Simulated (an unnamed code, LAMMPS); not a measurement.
**A faulty run on glassy 29TiO2-71Al2O3 (mol %) (137 atoms)**

Program: the unnamed code. The cell: 9 Ti, 44 Al and 84 O.

Contents of input.yaml:

```yaml
crystal:
  lattice:
    - [11.39863, 0.0, 0.0]
    - [0.0, 11.39863, 0.0]
    - [0.0, 0.0, 11.39863]
  atoms:
    - { symbol: Ti, position: [0.36174, 0.73831, 0.83618] }
    - { symbol: Ti, position: [0.07259, 0.92114, 0.37177] }
    - { symbol: Ti, position: [0.40918, 0.21958, 0.39244] }
    - { symbol: Ti, position: [0.80566, 0.57858, 0.201] }
    - { symbol: Ti, position: [0.045, 0.48888, 0.64255] }
    - { symbol: Ti, position: [0.99491, 0.81607, 0.87239] }
    - { symbol: Ti, position: [0.60049, 0.23115, 0.98804] }
    - { symbol: Ti, position: [0.41248, 0.79575, 0.36438] }
    - { symbol: Ti, position: [0.37993, 0.38249, 0.66579] }
    - { symbol: Al, position: [0.34007, 0.97208, 0.9771] }
    - { symbol: Al, position: [0.85414, 0.28708, 0.29124] }
    - { symbol: Al, position: [0.00921, 0.46286, 0.13659] }
    - { symbol: Al, position: [0.86211, 0.25629, 0.05543] }
    - { symbol: Al, position: [0.69273, 0.82327, 0.2791] }
    - { symbol: Al, position: [0.39348, 0.00489, 0.19988] }
    - { symbol: Al, position: [0.11777, 0.27602, 0.75446] }
    - { symbol: Al, position: [0.04593, 0.73152, 0.15565] }
    - { symbol: Al, position: [0.14977, 0.33008, 0.02962] }
    [... 113 atom lines left out ...]
    - { symbol: O, position: [0.99915, 0.31901, 0.0595] }
    - { symbol: O, position: [0.70472, 0.33877, 0.33406] }
    - { symbol: O, position: [0.72297, 0.83184, 0.43121] }
    - { symbol: O, position: [0.72736, 0.33515, 0.01574] }
    - { symbol: O, position: [0.77014, 0.57199, 0.36462] }
    - { symbol: O, position: [0.87968, 0.79055, 0.58197] }
kpoints:
  mp_grid: { grid: [1, 1, 1] }
hamiltonian:
  xc: pbe
  hubbard: { sites: [{ species: Al, l: f, u_eff: 30.0 }] }
scf:
  occupations: { method: fixed }
  max_iter: 75
output:
  forces: true
```

Command:

```bash
$ dft run input.yaml --threads 8 --pin off --max-ram 15872MiB --backend cpu --events-out ev --progress --plain --runs-dir out
```

The program printed:

```text
Error: inconsistent input (hamiltonian.hubbard.sites[].l, hamiltonian.hubbard.sites[].shell): the file of Al doesn't list 4f, and it can't be added: PBE doesn't bind the shell 4f of the free atom, whose level lies at +1.02 eV. Type an atom or ion with it (hamiltonian.pseudopotentials.projection_atoms), take another file or name another shell
```

Elapsed: 0.08 s, on 8 threads of Intel Xeon Platinum 8488C (Sapphire Rapids), shared host; peak memory 0.098 GiB.

**Question.** What is wrong with this input, and how is it mended?

A U on a shell that isn't there: hamiltonian.hubbard = {"sites": [{"species": "Al", "l": "f", "u_eff": 30.0}]}.

The fix is to take out hamiltonian.hubbard.

The program refused it before any cycle.

[Logs are printed without paths, hosts, clocks, repeated set-up lines and the standing remarks that a program may print on its own settings, such as how far it seeks lower states.]

[Hosts, paths, dates, database ids (printed as entryN), source tags and the programs' standing remarks are cut or masked in the printed files.]
